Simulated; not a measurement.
**Simulated STM of Al(100)-(2x1)-Cu surface alloy**

Aim: Tersoff-Hamann images and vacuum spectra of Al(100)-(2x1)-Cu surface alloy.

Main program and level: unnamed code; plane-wave DFT, PBE-D3(BJ), built-in PAW, in the first sound run; inputs show where later runs differ.

Most raw output is cut from this account.

## Step 1: Set-up

The cell holds 8 atoms: 7 Al and 1 Cu. Its edges and angles: a = 5.728 Å, b = 2.864 Å, c = 23.551 Å, α = 90.0°, β = 90.0°, γ = 90.0°. Vacuum lies along c.

## Step 2: Relaxing the slab

The structure is relaxed first, because levels and dipoles at a surface follow the positions of the outer atoms.

The input, input.yaml:

```yaml
crystal:
  lattice:
    - [5.7275649276, 0.0, 0.0]
    - [0.0, 2.8637824638, 0.0]
    - [0.0, 0.0, 23.551]
  atoms:
    - { symbol: Al, position: [0.25, 0.5, 0.3609188569] }
    - { symbol: Al, position: [0.75, 0.5, 0.3609188569] }
    - { symbol: Al, position: [0.0, 0.0, 0.446902467] }
    - { symbol: Al, position: [0.5, 0.0, 0.446902467] }
    - { symbol: Al, position: [0.25, 0.5, 0.532886077] }
    - { symbol: Al, position: [0.75, 0.5, 0.532886077] }
    - { symbol: Al, position: [0.0, 0.0, 0.6188696871] }
    - { symbol: Cu, position: [0.5, 0.0, 0.6390811431] }
kpoints:
  mp_grid: { grid: [5, 10, 1] }
hamiltonian:
  xc: pbe
  dispersion: d3bj
scf:
  occupations: { method: fermi_dirac, width: 0.1 }
  convergence: { dr2_threshold: 1.0e-08 }
efield:
  axis: 3
  dipole_correction: true
  ramp_position: 0.97
  ramp_width: 0.06
relax:
  f_tol: 0.015
  max_steps: 90
  constraints: [{ sites: [0, 1, 2, 3] }]
output:
  write_potential: true
  write_density: true
  volumetric_format: npy
```

Run with:

```bash
$ dft run input.yaml --threads 2 --pin off --max-ram 3072MiB --backend cpu --events-out ev --progress --plain --runs-dir out
```

The job ended after 2.1 min (2 threads of Arm Neoverse N1, shared host; peak memory 0.57 GiB).

Relaxation path:

```tsv
step	energy less that of the first step (eV)	largest force component (eV/Å)
1	0.0000	1.0846
2	-0.2967	1.1333
3	-0.5453	1.0040
4	-0.7183	0.6497
5	-0.8141	0.4041
6	-0.8497	0.0866
7	-0.8509	0.0086
```

The run keeps the 4 symmetry operations that it works with, so distortions that break them were not tested.

The atoms that moved most (Å):

```tsv
atom	dx	dy	dz	length
Cu8	0.000	0.000	-0.958	0.958
Al6	0.033	0.000	0.060	0.068
Al5	-0.033	0.000	0.060	0.068
Al7	0.000	0.000	0.065	0.065
```

This step gave:

```
energy at zero smearing        : -10387.6749 eV
work function, upper face      : 4.399 eV
work function, lower face      : 4.361 eV
dipole along the normal        : -0.003475 e·Å
step between the vacuum levels : 0.03834 eV
```

The relaxation took 7 steps and lowered the energy by 0.85 eV; the largest force on the free atoms ends at 0.0086 eV/Å.

The work function of the upper face is 4.40 eV.

## Step 3: Band densities for the images

This step: plane-wave DFT, PBE-D3(BJ), built-in PAW; Tersoff-Hamann images.

In the Tersoff-Hamann model the current follows the density of the states between the Fermi level and the bias, at the tip's place. That density is a faint tail, so the mesh is dense, empty bands are added and converged tightly, and narrow windows give the spectrum.

The input, input.yaml:

```yaml
crystal:
  lattice:
    - [5.7275649276, 0.0, 0.0]
    - [0.0, 2.8637824638, 0.0]
    - [0.0, 0.0, 23.551]
  atoms:
    - { symbol: Al, position: [0.25, 0.5, 0.3609188569] }
    - { symbol: Al, position: [0.75, 0.5, 0.3609188569] }
    - { symbol: Al, position: [0.0, 0.0, 0.446902467] }
    - { symbol: Al, position: [0.5, 0.0, 0.446902467] }
    - { symbol: Al, position: [0.2441845787, 0.5, 0.5354228688] }
    - { symbol: Al, position: [0.7558154213, 0.5, 0.5354228688] }
    - { symbol: Al, position: [0.0, 0.0, 0.6216422204] }
    - { symbol: Cu, position: [0.5, 0.0, 0.5984044488] }
kpoints:
  mp_grid: { grid: [10, 20, 1] }
hamiltonian:
  xc: pbe
  dispersion: d3bj
scf:
  occupations: { method: fermi_dirac, width: 0.05 }
  convergence: { dr2_threshold: 1.0e-09 }
  n_extra_bands: 18
efield:
  axis: 3
  dipole_correction: true
  ramp_position: 0.97
  ramp_width: 0.06
output:
  band_densities:
    - { e_range: [-0.05, 0] }
    - { e_range: [-0.4, 0] }
    - { e_range: [-1.2, 0] }
    - { e_range: [0, 0.05] }
    - { e_range: [0, 0.4] }
    - { e_range: [0, 1.2] }
    - { e_range: [-2.0, -1.8] }
    - { e_range: [-1.8, -1.6] }
    - { e_range: [-1.6, -1.4] }
    - { e_range: [-1.4, -1.2] }
    - { e_range: [-1.2, -1.0] }
    - { e_range: [-1.0, -0.8] }
    - { e_range: [-0.8, -0.6] }
    - { e_range: [-0.6, -0.4] }
    - { e_range: [-0.4, -0.2] }
    - { e_range: [-0.2, 0.0] }
    - { e_range: [0.0, 0.2] }
    - { e_range: [0.2, 0.4] }
    - { e_range: [0.4, 0.6] }
    - { e_range: [0.6, 0.8] }
    - { e_range: [0.8, 1.0] }
    - { e_range: [1.0, 1.2] }
    - { e_range: [1.2, 1.4] }
    - { e_range: [1.4, 1.6] }
    - { e_range: [1.6, 1.8] }
    - { e_range: [1.8, 2.0] }
  band_residual_tolerance: 0.0001
  dos: { projected: true, e_range: [-5, 4] }
  write_potential: true
  write_density: true
  volumetric_format: npy
```

It took 2 min on 2 threads; peak memory 1.3 GiB.

This step gave:

```yaml
energy_at_zero_smearing: -10387.6914 eV
work_function_upper_face: 4.391 eV
work_function_lower_face: 4.339 eV
dipole_along_the_normal: -0.004726 e·Å
decay_constant_at_minus_0p05_v: 1.240 Å⁻¹
decay_constant_at_minus_0p4_v: 1.204 Å⁻¹
decay_constant_at_minus_1p2_v: 1.202 Å⁻¹
decay_constant_at_plus_0p05_v: 1.142 Å⁻¹
decay_constant_at_plus_0p4_v: 1.171 Å⁻¹
decay_constant_at_plus_1p2_v: 1.170 Å⁻¹
step_between_the_vacuum_levels: 0.05214 eV
```

Tip height over the top atom over a1 and a2. Constant current at the density 6.601e-06 e/Å^3, sample bias +0.05 V.

Ten even steps from '_' (2.50 Å) to '@' (3.29 Å):
```
@@@@@@%%##++==::..______..::==++##%%@@@@
@@@@@@%%##++==::..______..::==++##%%@@@@
@@@@@@%%##++==::..______..::==++##%%@@@@
@@@@@@%%##++==::..______..::==++##%%@@@@
@@@@@@%%##++==::..______..::==++##%%@@@@
@@@@@@%%##++==::..______..::==++##%%@@@@
@@@@%%%%##++==::..______..::==++##%%%%@@
@@@@%%%%**++==::..______..::==++**%%%%@@
@@@@%%%%**++==::..______..::==++**%%%%@@
@@@@%%%%**++--::..______..::--++**%%%%@@
@@@@%%%%**++==::..______..::==++**%%%%@@
@@@@%%%%**++==::..______..::==++**%%%%@@
@@@@%%%%##++==::..______..::==++##%%%%@@
@@@@@@%%##++==::..______..::==++##%%@@@@
@@@@@@%%##++==::..______..::==++##%%@@@@
@@@@@@%%##++==::..______..::==++##%%@@@@
@@@@@@%%##++==::..______..::==++##%%@@@@
@@@@@@%%##++==::..______..::==++##%%@@@@
@@@@@@%%##++==::..______..::==++##%%@@@@
@@@@@@%%##++==::..______..::==++##%%@@@@
```
Columns: a1 from 0 to 0.95; rows upwards: a2 from 0 to 0.95.

Tip height over the top atom over a1 and a2. Constant current at the density 2.853e-06 e/Å^3, sample bias +0.4 V.

Values in Å, 12 rows by 16 columns, each cell a mean:
```
4.58 4.57 4.56 4.53 4.50 4.47 4.44 4.43 4.42 4.43 4.45 4.47 4.51 4.54 4.56 4.57
4.58 4.57 4.55 4.53 4.50 4.47 4.44 4.43 4.42 4.43 4.45 4.47 4.50 4.53 4.56 4.57
4.57 4.57 4.55 4.52 4.49 4.46 4.44 4.42 4.42 4.42 4.44 4.47 4.50 4.53 4.55 4.57
4.57 4.56 4.54 4.52 4.49 4.46 4.43 4.42 4.41 4.42 4.44 4.46 4.50 4.52 4.55 4.56
4.57 4.56 4.54 4.52 4.48 4.45 4.43 4.42 4.41 4.42 4.43 4.46 4.49 4.52 4.54 4.56
4.56 4.56 4.54 4.51 4.48 4.45 4.43 4.41 4.41 4.42 4.43 4.46 4.49 4.52 4.54 4.56
4.56 4.56 4.54 4.52 4.48 4.45 4.43 4.41 4.41 4.42 4.43 4.46 4.49 4.52 4.54 4.56
4.57 4.56 4.54 4.52 4.49 4.46 4.43 4.42 4.41 4.42 4.44 4.46 4.49 4.52 4.55 4.56
4.57 4.56 4.55 4.52 4.49 4.46 4.44 4.42 4.41 4.42 4.44 4.46 4.50 4.53 4.55 4.57
4.58 4.57 4.55 4.53 4.49 4.46 4.44 4.42 4.42 4.43 4.44 4.47 4.50 4.53 4.56 4.57
4.58 4.57 4.56 4.53 4.50 4.47 4.44 4.43 4.42 4.43 4.45 4.47 4.51 4.54 4.56 4.57
4.58 4.57 4.56 4.53 4.50 4.47 4.44 4.43 4.42 4.43 4.45 4.47 4.51 4.54 4.56 4.58
```
Columns: a1 from 0 to 0.95; rows upwards: a2 from 0 to 0.95.

Tip height over the top atom over a1 and a2. Constant current at the density 3.626e-04 e/Å^3, sample bias +1.2 V.

Ten even steps from '_' (2.83 Å) to '@' (3.19 Å):
```
@@@@@@%%**++==--::::..::::--==++**%%@@@@
@@@@%%##**++--::::......::::--++**##%%@@
@@@@%%##**==--::::......::::--==**##%%@@
%%%%%%##++==--::..........::--==++##%%%%
%%%%##**++==::::..........::::==++**##%%
####**++==--::....______....::--==++**##
####**++==--....__________....--==++**##
****++==--::..______________..::--==++**
****++==--::..______________..::--==++**
****++==--::..______________..::--==++**
****++==--::..______________..::--==++**
****++==--::..______________..::--==++**
####**++==--....__________....--==++**##
####**++==--::....______....::--==++**##
%%%%##**++==::::..........::::==++**##%%
%%%%%%##++==--::..........::--==++##%%%%
@@@@%%##**==--::::......::::--==**##%%@@
@@@@%%##**++--::::......::::--++**##%%@@
@@@@@@%%**++==--::::..::::--==++**%%@@@@
@@@@@@%%**++==--::::::::::--==++**%%@@@@
```
Columns: a1 from 0 to 0.95; rows upwards: a2 from 0 to 0.95.

Tip height over the top atom over a1 and a2. Constant current at the density 7.102e-06 e/Å^3, sample bias -0.05 V.

Ten even steps from '_' (2.44 Å) to '@' (3.30 Å):
```
@@@@@@%%##++==::..........::==++##%%@@@@
@@@@@@%%##++==::..........::==++##%%@@@@
@@@@@@%%##++==::..........::==++##%%@@@@
@@@@@@%%##++==::..______..::==++##%%@@@@
@@@@@@%%##++--::..______..::--++##%%@@@@
@@@@%%%%**++--::..______..::--++**%%%%@@
@@@@%%%%**++--::__________::--++**%%%%@@
@@@@%%##**++--..__________..--++**##%%@@
@@@@%%##**++--..__________..--++**##%%@@
@@@@%%##**++--..__________..--++**##%%@@
@@@@%%##**++--..__________..--++**##%%@@
@@@@%%##**++--..__________..--++**##%%@@
@@@@%%%%**++--::__________::--++**%%%%@@
@@@@%%%%**++--::..______..::--++**%%%%@@
@@@@@@%%##++--::..______..::--++##%%@@@@
@@@@@@%%##++==::..______..::==++##%%@@@@
@@@@@@%%##++==::..........::==++##%%@@@@
@@@@@@%%##++==::..........::==++##%%@@@@
@@@@@@%%##++==::..........::==++##%%@@@@
@@@@@@%%##++==::..........::==++##%%@@@@
```
Columns: a1 from 0 to 0.95; rows upwards: a2 from 0 to 0.95.

Density over a1 and a2. Constant height 4.5 Å over the top atom, sample bias +0.05 V.

Ten even steps from '_' (0.83 × 1e-7 e/Å³) to '@' (3.72 × 1e-7 e/Å³):
```
@@@@%%##**==--..__________..--==**##%%@@
@@@@%%##**==--..__________..--==**##%%@@
@@@@%%##**==--..__________..--==**##%%@@
@@@@%%##**==--..__________..--==**##%%@@
@@@@%%##**==--..__________..--==**##%%@@
@@@@%%##**==--..__________..--==**##%%@@
@@@@%%##**==--..__________..--==**##%%@@
@@@@%%##**==--..__________..--==**##%%@@
@@@@%%##**==--..__________..--==**##%%@@
@@@@%%##**==--..__________..--==**##%%@@
@@@@%%##**==--..__________..--==**##%%@@
@@@@%%##**==--..__________..--==**##%%@@
@@@@%%##**==--..__________..--==**##%%@@
@@@@%%##**==--..__________..--==**##%%@@
@@@@%%##**==--..__________..--==**##%%@@
@@@@%%##**==--..__________..--==**##%%@@
@@@@%%##**==--..__________..--==**##%%@@
@@@@%%##**==--..__________..--==**##%%@@
@@@@%%##**==--..__________..--==**##%%@@
@@@@%%##**==--..__________..--==**##%%@@
```
Columns: a1 from 0 to 0.95; rows upwards: a2 from 0 to 0.95.

The local density of states 4 A over the top atom by energy, zero at the Fermi level; values in e/(Å³ eV):

```tsv
energy (eV)	mean over the cell	over Cu (atom 8)	over Al (atom 7)
-1.90	2.4e-6	2.6e-6	2.4e-6
-1.70	6.3e-6	4.4e-6	9.5e-6
-1.50	1.3e-5	5.1e-6	2.3e-5
-1.30	2.4e-5	1.1e-5	4.2e-5
-1.10	2.1e-5	9.1e-6	3.7e-5
-0.90	2.4e-5	1.3e-5	4.0e-5
-0.70	4.4e-5	2.0e-5	7.6e-5
-0.50	2.7e-5	1.6e-5	4.1e-5
-0.30	2.2e-5	1.1e-5	3.6e-5
-0.10	2.6e-5	1.3e-5	4.3e-5
-0.03	1.2e-5	4.6e-6	2.3e-5
0.03	1.4e-5	4.9e-6	2.5e-5
0.10	1.9e-5	1.5e-5	2.5e-5
0.30	2.7e-5	2.2e-5	3.6e-5
0.50	3.3e-5	3.4e-5	3.6e-5
0.70	3.4e-5	3.1e-5	4.3e-5
0.90	2.6e-5	2.2e-5	3.3e-5
1.10	4.1e-5	4.1e-5	5.8e-5
1.30	3.3e-5	2.7e-5	5.2e-5
1.50	5.9e-5	2.1e-5	1.2e-4
1.70	4.8e-5	2.9e-5	8.9e-5
1.90	1.8e-4	1.1e-4	2.7e-4
```

States from 0 to 1.2 eV. The planar mean of the window's density by height over the top atom:

```tsv
height over the top atom (Å)	planar mean of the window's density (e/Å³)
1.50	0.00871
1.75	0.00540
2.00	0.00324
2.25	0.00190
2.50	0.00111
2.75	6.4e-4
3.00	3.6e-4
3.25	2.1e-4
3.50	1.2e-4
3.75	6.5e-5
4.00	3.6e-5
4.25	2.0e-5
4.50	1.1e-5
4.75	6.1e-6
5.00	3.4e-6
5.25	1.9e-6
5.50	1.0e-6
5.75	5.7e-7
6.00	3.1e-7
6.25	1.7e-7
6.50	9.6e-8
6.75	5.3e-8
7.00	3.0e-8
```

Projected DOS per atom over height of the atomic layer and energy from the Fermi level. Layers: Al2 Al2 Al2 Cu Al from below.

Ten even steps from '0' (0.2 states/eV) to '9' (7.6 states/eV), each cell a mean:
```
00000
00000
00000
00000
00000
00000
00000
00000
00000
00000
00000
00000
00000
00000
00000
00010
00070
00090
00060
00020
00000
00000
```
Columns: height of the atomic layer (Å) from 8.5 to 14.6 (not evenly spaced); rows upwards: energy from the Fermi level (eV) from -4.97 to 3.92.

Band density in the ca plane at fractional y = 0.000, with atoms of Al and Cu within 0.2 Å of it.

Values in units of 1e-3 Å⁻³, 8 rows by 16 columns, each cell a mean:
```
0.0 0.0 0.3 1.0 1.8 1.0 1.7 1.6 1.6 0.7 1.1 0.3 0.0 0.0 0.0 0.0
0.0 0.1 0.5 1.2 2.0 1.6 1.4 2.0 1.3 0.8 0.5 0.1 0.0 0.0 0.0 0.0
0.0 0.2 0.7 1.1 1.8 1.3 1.5 1.6 0.9 0.9 0.3 0.0 0.0 0.0 0.0 0.0
0.0 0.2 0.6 0.9 1.7 0.8 2.5 1.2 7.3 8.5 0.5 0.0 0.0 0.0 0.0 0.0
0.0 0.2 0.7 0.9 1.7 0.9 2.3 1.3 4.2 5.1 0.4 0.0 0.0 0.0 0.0 0.0
0.0 0.2 0.6 1.1 1.8 1.3 1.4 1.8 0.9 0.7 0.3 0.1 0.0 0.0 0.0 0.0
0.0 0.1 0.4 1.2 2.0 1.6 1.5 1.9 1.4 0.9 0.7 0.1 0.0 0.0 0.0 0.0
0.0 0.0 0.2 0.9 1.6 0.8 1.7 1.4 1.7 0.6 1.2 0.3 0.0 0.0 0.0 0.0
```
Columns run along c (16.0 Å, from fractional 0.23 to 0.91 of the cell), rows up along a (5.7 Å). Atoms in or near the plane, at fractional coordinates: Al at (0.45, 0.00), Al at (0.45, 0.50), Al at (0.62, 0.00), Cu at (0.60, 0.50).

Band density in the ca plane at fractional y = 0.000, with atoms of Al and Cu within 0.2 Å of it.

Values in units of 1e-2 Å⁻³, 8 rows by 16 columns, each cell a mean:
```
0.0 0.1 0.5 0.6 1.2 0.8 1.3 0.8 1.0 0.7 1.3 0.3 0.0 0.0 0.0 0.0
0.0 0.2 0.7 1.0 1.2 1.2 1.1 1.0 0.8 0.9 0.7 0.2 0.0 0.0 0.0 0.0
0.0 0.1 0.7 0.9 1.2 1.3 1.2 0.9 0.7 0.9 0.4 0.1 0.0 0.0 0.0 0.0
0.0 0.1 0.4 0.6 1.1 0.6 1.3 0.6 4.4 5.2 0.4 0.1 0.0 0.0 0.0 0.0
0.0 0.1 0.5 0.7 1.1 0.8 1.3 0.7 2.6 3.2 0.4 0.1 0.0 0.0 0.0 0.0
0.0 0.2 0.7 1.0 1.1 1.2 1.1 1.0 0.7 0.8 0.4 0.1 0.0 0.0 0.0 0.0
0.0 0.2 0.6 0.9 1.2 1.2 1.2 1.0 0.9 1.0 0.9 0.2 0.0 0.0 0.0 0.0
0.0 0.1 0.4 0.6 1.1 0.6 1.3 0.7 1.0 0.5 1.4 0.3 0.0 0.0 0.0 0.0
```
Columns run along c (16.0 Å, from fractional 0.23 to 0.91 of the cell), rows up along a (5.7 Å). Atoms in or near the plane, at fractional coordinates: Al at (0.45, 0.00), Al at (0.45, 0.50), Al at (0.62, 0.00), Cu at (0.60, 0.50).

Band density in the ca plane at fractional y = 0.000, with atoms of Al and Cu within 0.2 Å of it.

Ten steps, logarithmic in the rise over the least value, from '0' (0.00 Å⁻³) to '9' (0.69 Å⁻³), each cell a mean:
```
00001122222333223332223332234432100000000000
00001123333333333333333333344321000000000000
00001223333333333333333333343321000000000000
00001233333333333333333333332210000000000000
00001223333333333333333333332110000000000000
00001123333333333333222355432100000000000000
00001122222333223332222698432100000000000000
00001122222332112332222699532100000000000000
00001122222333223332222476432100000000000000
00001223333333333333332334332110000000000000
00001233333333333333333333332110000000000000
00001233333333333333333333333211000000000000
00001223333333333333333333344321000000000000
00001122223333223432233333344431100000000000
00001122222332113332223332234432100000000000
```
Columns run along c (16.0 Å, from fractional 0.23 to 0.91 of the cell), rows up along a (5.7 Å). Atoms in or near the plane, at fractional coordinates: Al at (0.45, 0.00), Al at (0.45, 0.50), Al at (0.62, 0.00), Cu at (0.60, 0.50).

By hand: a state at energy E under a flat barrier decays with κ = 0.512 √(barrier in eV) Å⁻¹. For the window at +0.05 V the mean barrier is 4.39 − (+0.03) = 4.37 eV, so κ = 1.07 Å⁻¹ for states at the zone centre; the fit gives 1.14 Å⁻¹. It is larger, as for states with momentum along the surface, which decay faster.

Over the biases and setpoints the corrugation runs from 0.11 to 0.86 Å.

(Part 1 of 2 ends here.)

[Logs are printed without paths, hosts, clocks, repeated set-up lines and the standing remarks that a program may print on its own settings, such as how far it seeks lower states.]

[Hosts, paths, dates, database ids (printed as entryN), source tags and the programs' standing remarks are cut or masked in the printed files.]
